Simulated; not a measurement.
# What other settings do to the phonons of TlH3 (model cell, started as ReO3 type), part 2 of 2

Aim: a phonon run on TlH3 (model cell, started as ReO3 type) at the usual settings, then tests of other inputs against it.

DFT PBEsol, scalar-relativistic, plane waves, PAW.

So far, highest frequency on the path or at a solved wavevector (cm⁻¹): step 3 (response at finite wavevector) 1442.

The structure was built from a prototype and need not be the compound's stable phase.

## 5. Test: response accuracy low

The change under test: response accuracy low. The key sets when the response loops end. Against the base run the input also has a 2×2×2 q mesh.

input.yaml

```yaml
crystal:
  lattice:
    - [3.8956913668, 0.0, 0.0]
    - [0.0, 3.8956913668, 0.0]
    - [0.0, 0.0, 3.8956913668]
  atoms:
    - { symbol: Tl, position: [0.0, 0.0, 0.0] }
    - { symbol: H, position: [0.5, 0.0, 0.0] }
    - { symbol: H, position: [0.0, 0.5, 0.0] }
    - { symbol: H, position: [0.0, 0.0, 0.5] }
kpoints:
  mp_grid: { grid: [12, 12, 12] }
hamiltonian:
  xc: pbesol
scf:
  occupations: { method: methfessel_paxton, width: 0.2 }
output:
  eigenvalues: true
phonons:
  method: dfpt
  qmesh: [2, 2, 2]
  temperatures: { t_max: 1000, t_step: 50 }
  qpath:
    path:
      - [[0.0, 0.0, 0.0], [0.0, 0.5, 0.0], [0.5, 0.5, 0.0], [0.0, 0.0, 0.0], [0.5, 0.5, 0.5], [0.0, 0.5, 0.0]]
      - [[0.5, 0.5, 0.5], [0.5, 0.5, 0.0]]
    npoints: 10
  response_accuracy: low
```

On the command line:

```bash
> dft run input.yaml --threads 4 --pin off --max-ram 7168MiB --backend cpu --events-out ev --progress --plain --runs-dir out
```

Numbers of over 12 decimals in the logs are rounded to 6 here.

Output:

```text
[...]
Crystal: 4 atoms, lattice volume = 59.123 Å³
Basis set: ecut = 420 eV, 1189 PW (Γ), exchange–correlation on 54×54×54 points (8 copies of the dense FFT grid, shifted against one another)
Bands: 12, of which v1, the nominal top of the filled ones, is band 8 counted from 1 (7 counted from 0)
Symmetry: 48 space group operations
k-points: 84 of 1728
[...]
SCF iter   1: F=—  HF=-11340.495791 eV  |F-HF|=—  |Δ(HF+E_count)|=         —  Δρ=6.64e-3  dr2=1.58e-2  ethr=1.77e-3  ⟨swp⟩=5.3  Hψ=5942  notcnv=0
[...]
SCF iter   8: F=-11340.492382 eV  HF=-11340.492382 eV  |F-HF|=3.64e-12  |Δ(HF+E_count)|=  3.46e-11  S|Δr|=    0.00e0  Δρ=3.69e-8  dr2=6.63e-13  ethr=1.00e-12  ⟨swp⟩=6.2  Hψ=4391  notcnv=0
SCF 1 converged in 8 iterations: F = -11340.492382 eV  dr2 = 6.63e-13
[...]
SCF iter   3: F=-11340.492382 eV  HF=-11340.492382 eV  |F-HF|=1.82e-12  |Δ(HF+E_count)|=  3.64e-12  S|Δr|=    0.00e0  Δρ=1.01e-7  dr2=4.93e-12  ethr=1.00e-12  ⟨swp⟩=1.8  Hψ=3044  notcnv=0
SCF 2 converged in 3 iterations: F = -11340.492382 eV  dr2 = 4.93e-12
[...]
SCF converged after 8 iterations
[...]
Free energy (F): -11340.492382 eV
[...]
Internal energy: -11340.493624 eV  (E = F + TS)
E sigma→0 (E₀):  -11340.492693 eV
Entropy (-TS):   0.001242 eV (0.310 meV/atom)
Fermi energy:    3.367928 eV
[...]
--- Band table (eV; the first three rows and the last of 84) ---
  k-point 0: bands = [... 4 lower, -7.8271, -6.3569, 4.1519, 4.1519, 6.9637, 6.9637, 6.9637, 9.5266]
  k-point 1: bands = [... 4 lower, -7.8268, -6.2997, 3.5433, 4.1660, 7.0235, 7.0235, 7.1982, 10.0131]
  k-point 2: bands = [... 4 lower, -7.8260, -6.1244, 2.3162, 4.2046, 7.1945, 7.1945, 7.5262, 11.2362]
  k-point 83: bands = [... 4 lower, -7.9424, -1.0369, -0.6951, -0.6951, -0.6951, 9.0378, 9.0378, 9.0378]
[...]
ASR residual: 4.187e-5 → 0.000e0 eV/Å²; symmetrization residual: 9.784e-6 eV/Å²
  ASR residual per site (eV/Å²): 4.19e-5 2.90e-5 2.90e-5 2.90e-5
[...]
--- Phonons (arbitrary-q DFPT): 4 irreducible q on the 2×2×2 mesh ---
[...]
interpolated dispersion: 62 rows × 12 modes
[...]
```

Wall time 36 s (4 threads of Intel Xeon 6975P-C (Granite Rapids), shared host); peak memory 0.9 GiB.

Numbers from this step:

| Property | Result |
| --- | --- |
| sum-rule residual before enforcement | 4.19e-5 eV/Å² |
| mean frequency | 567.8 cm⁻¹ |
| Debye temperature (second moment) | 1320 K |
| logarithmic mean frequency | 372.2 cm⁻¹ |
| lowest mode on the q mesh (acoustic modes at Γ apart) | 29.24 cm⁻¹ |
| zero-point energy per atom | 105.6 meV |
| heat capacity at 300 K | 14.93 J/(mol atoms K) |
| vibrational entropy at 300 K | 17.95 J/(mol atoms K) |
| edges of the widest gap between branches, on path and mesh | 637, 914 cm⁻¹ |

Frequencies (cm⁻¹) solved at each irreducible wavevector; negative means imaginary. Frequencies by wavevector, by row:

```
q in reciprocal lattice units  star  mode 1  mode 2  mode 3  mode 4  mode 10  mode 11  mode 12
                        0 0 0     1       0       0       0   429.6     1442     1442     1442
                     0 0 -0.5     3    29.2    29.2   120.3   441.6    968.2     1421     1421
                  0 -0.5 -0.5     3    38.7   119.7   119.7     251    919.2     1094     1399
               -0.5 -0.5 -0.5     1   123.3   123.3   123.3     251      914      914     1277
```

Patterns of degenerate modes are one choice out of their space. Modes at Γ, with each element's share of the kinetic energy:

```
mode  frequency (cm⁻¹)  symmetry  Tl %  H %
   1               0.0  acoustic    99    1
   2               0.0  acoustic    99    1
   3               0.0  acoustic    99    1
   4             429.6       T1u     1   99
   5             429.6       T1u     1   99
   6             429.6       T1u     1   99
   7             438.7       T2u     0  100
   8             438.7       T2u     0  100
   9             438.7       T2u     0  100
  10            1441.6       T1u     0  100
  11            1441.6       T1u     0  100
  12            1441.6       T1u     0  100
```

With response accuracy low the modes at Γ move by less than 0.1 cm⁻¹.

## 6. Test: response accuracy high

The change under test: response accuracy high. The key sets when the response loops end. Against the base run the input also has a 2×2×2 q mesh.

Edit input.yaml of step 5 so:

```diff
@@ -27,2 +27,2 @@
     npoints: 10
-  response_accuracy: low
+  response_accuracy: high
```

Output:

```text
[...]
Crystal: 4 atoms, lattice volume = 59.123 Å³
Basis set: ecut = 420 eV, 1189 PW (Γ), exchange–correlation on 54×54×54 points (8 copies of the dense FFT grid, shifted against one another)
Bands: 12, of which v1, the nominal top of the filled ones, is band 8 counted from 1 (7 counted from 0)
Symmetry: 48 space group operations
k-points: 84 of 1728
[...]
SCF iter   1: F=—  HF=-11340.495791 eV  |F-HF|=—  |Δ(HF+E_count)|=         —  Δρ=6.64e-3  dr2=1.58e-2  ethr=1.77e-3  ⟨swp⟩=5.3  Hψ=5942  notcnv=0
[...]
SCF iter   8: F=-11340.492382 eV  HF=-11340.492382 eV  |F-HF|=3.64e-12  |Δ(HF+E_count)|=  3.46e-11  S|Δr|=    0.00e0  Δρ=3.69e-8  dr2=6.63e-13  ethr=1.00e-12  ⟨swp⟩=6.2  Hψ=4391  notcnv=0
SCF 1 converged in 8 iterations: F = -11340.492382 eV  dr2 = 6.63e-13
[...]
SCF iter   3: F=-11340.492382 eV  HF=-11340.492382 eV  |F-HF|=1.82e-12  |Δ(HF+E_count)|=  3.64e-12  S|Δr|=    0.00e0  Δρ=1.01e-7  dr2=4.93e-12  ethr=1.00e-12  ⟨swp⟩=1.8  Hψ=3044  notcnv=0
SCF 2 converged in 3 iterations: F = -11340.492382 eV  dr2 = 4.93e-12
[...]
SCF converged after 8 iterations
[...]
Free energy (F): -11340.492382 eV
[...]
Internal energy: -11340.493624 eV  (E = F + TS)
E sigma→0 (E₀):  -11340.492693 eV
Entropy (-TS):   0.001242 eV (0.310 meV/atom)
Fermi energy:    3.367928 eV
[...]
--- Band table (eV; the first three rows and the last of 84) ---
  k-point 0: bands = [... 4 lower, -7.8271, -6.3569, 4.1519, 4.1519, 6.9637, 6.9637, 6.9637, 9.5266]
  k-point 1: bands = [... 4 lower, -7.8268, -6.2997, 3.5433, 4.1660, 7.0235, 7.0235, 7.1982, 10.0131]
  k-point 2: bands = [... 4 lower, -7.8260, -6.1244, 2.3162, 4.2046, 7.1945, 7.1945, 7.5262, 11.2362]
  k-point 83: bands = [... 4 lower, -7.9424, -1.0369, -0.6951, -0.6951, -0.6951, 9.0378, 9.0378, 9.0378]
[...]
ASR residual: 3.277e-5 → 0.000e0 eV/Å²; symmetrization residual: 1.183e-8 eV/Å²
  ASR residual per site (eV/Å²): 3.28e-5 2.00e-5 2.00e-5 2.00e-5
[...]
--- Phonons (arbitrary-q DFPT): 4 irreducible q on the 2×2×2 mesh ---
[...]
interpolated dispersion: 62 rows × 12 modes
[...]
```

Run time: 54 s. Hardware: 4 threads; peak memory 0.88 GiB; 3.4 min of CPU time.

This step gave:

```
sum-rule residual before enforcement : 3.28e-5 eV/Å²
```

Frequencies (cm⁻¹) solved at each irreducible wavevector; negative means imaginary. Frequencies by wavevector, by row:

```csv
q in reciprocal lattice units,star,mode 1,mode 2,mode 3,mode 4,mode 10,mode 11,mode 12
0 0 0,1,0,0,0,429.6,1442,1442,1442
0 0 -0.5,3,29.2,29.2,120.3,441.6,968.2,1421,1421
0 -0.5 -0.5,3,38.7,119.6,119.6,251,919.2,1094,1399
-0.5 -0.5 -0.5,1,123.3,123.3,123.3,251,914,914,1277
```

Patterns of degenerate modes are one choice out of their space. The modes at Γ (shares of kinetic energy by element, %):

```
mode  frequency (cm⁻¹)  symmetry  Tl %  H %
   1               0.0  acoustic    99    1
   2               0.0  acoustic    99    1
   3               0.0  acoustic    99    1
   4             429.6       T1u     1   99
   5             429.6       T1u     1   99
   6             429.6       T1u     1   99
   7             438.7       T2u     0  100
   8             438.7       T2u     0  100
   9             438.7       T2u     0  100
  10            1441.6       T1u     0  100
  11            1441.6       T1u     0  100
  12            1441.6       T1u     0  100
```

With response accuracy high the modes at Γ move by less than 0.1 cm⁻¹.

## 7. Outcome

```json
{"highest optical mode at the zone centre (no LO-TO term), base": "1442 cm⁻¹", "lowest optical zone-centre mode, base": "430 cm⁻¹", "highest optical mode at the zone centre (no LO-TO term), response accuracy low": "1442 cm⁻¹", "lowest optical zone-centre mode, response accuracy low": "430 cm⁻¹", "highest optical mode at the zone centre (no LO-TO term), response accuracy high": "1442 cm⁻¹", "lowest optical zone-centre mode, response accuracy high": "430 cm⁻¹"}
```

In words: With a supercell key the run was refused at the start: a supercell asked of linear response. With response accuracy low the modes at Γ move by less than 0.1 cm⁻¹. With response accuracy high the modes at Γ move by less than 0.1 cm⁻¹. With no gap, or one that is small against the smearing, the frequencies hang on the k mesh and the smearing, most of all near Kohn anomalies. Spin-orbit coupling is left out, which can matter for the heavy elements here. A phonon run warned that its eigensolver left some bands unconverged in a pass. The starting cell was built on a prototype and not taken from a measurement, so the phase need not exist. These are harmonic frequencies at zero temperature: anharmonic shifts, linewidths and thermal expansion are left out.

[Logs are printed without paths, hosts, clocks, repeated set-up lines and the standing remarks that a program may print on its own settings, such as how far it seeks lower states.]

[Hosts, paths, dates, database ids (printed as entryN), source tags and the programs' standing remarks are cut or masked in the printed files.]
